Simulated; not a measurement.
Entries from a set of simulations; values are calculated unless marked as measured. Some values are withheld and marked by numbers in brackets.

**4-layer 1T-CdBrI (AA) in a perpendicular field**

The cell holds 12 atoms: 4 I, 4 Cd and 4 Br. Its edges and angles: a = 4.133 Å, b = 4.133 Å, c = 40.923 Å, α = 90.0°, β = 90.0°, γ = 120.0°. Regions: layer 1: 1T-CdBrI, 3 atoms (1 I, 1 Cd and 1 Br); layer 2: 1T-CdBrI, 3 atoms (1 I, 1 Cd and 1 Br); layer 3: 1T-CdBrI, 3 atoms (1 I, 1 Cd and 1 Br); layer 4: 1T-CdBrI, 3 atoms (1 I, 1 Cd and 1 Br). Vacuum lies along c.

| Quantity | Value |
| --- | --- |
| method | plane-wave DFT, PBE-D3(BJ), built-in PAW (and 2 further levels or steps) |
| program | unnamed code |
| settings of one run | cutoff 420 eV, 12×12×1 k-mesh, smearing width 0.05 eV, 4 layers, stack 4-layer 1T-CdBrI (AA), PAW set soft 2 |
| cost | 11 runs, 37 min in all on 4 threads of Arm Neoverse V2, shared host (the runs of this entry) |
| notes | The program’s warnings: xc potential rough in thin density. Semilocal functionals give gaps that are too small, and excitons are not included. Spin-orbit coupling is left out, which matters for the bands of elements this heavy. |
| gap without field | 1.65 eV |
| ionisation energy, upper face | 6.51 eV |
| electron affinity, upper face | 4.86 eV |
| step between the vacuum levels | [1] |
| equivalent conductor thickness, atoms held | 20.1 Å |
| equivalent conductor thickness, atoms relaxed | 21.3 Å |

Q: Give the missing entries.

[1] step between the vacuum levels (1T-CdBrI 4 layers, AA): 1.15 eV. The two faces differ: the vacuum level above lies 1.15 eV higher than the one below.

[Hosts, paths, dates, database ids (printed as entryN), source tags and the programs' standing remarks are cut or masked in the printed files.]

[Maps of the electrostatic potential energy from the program leave out the sawtooth potential of an applied field or a dipole correction, so their vacuum need not be flat; planar profiles and work functions include it.]
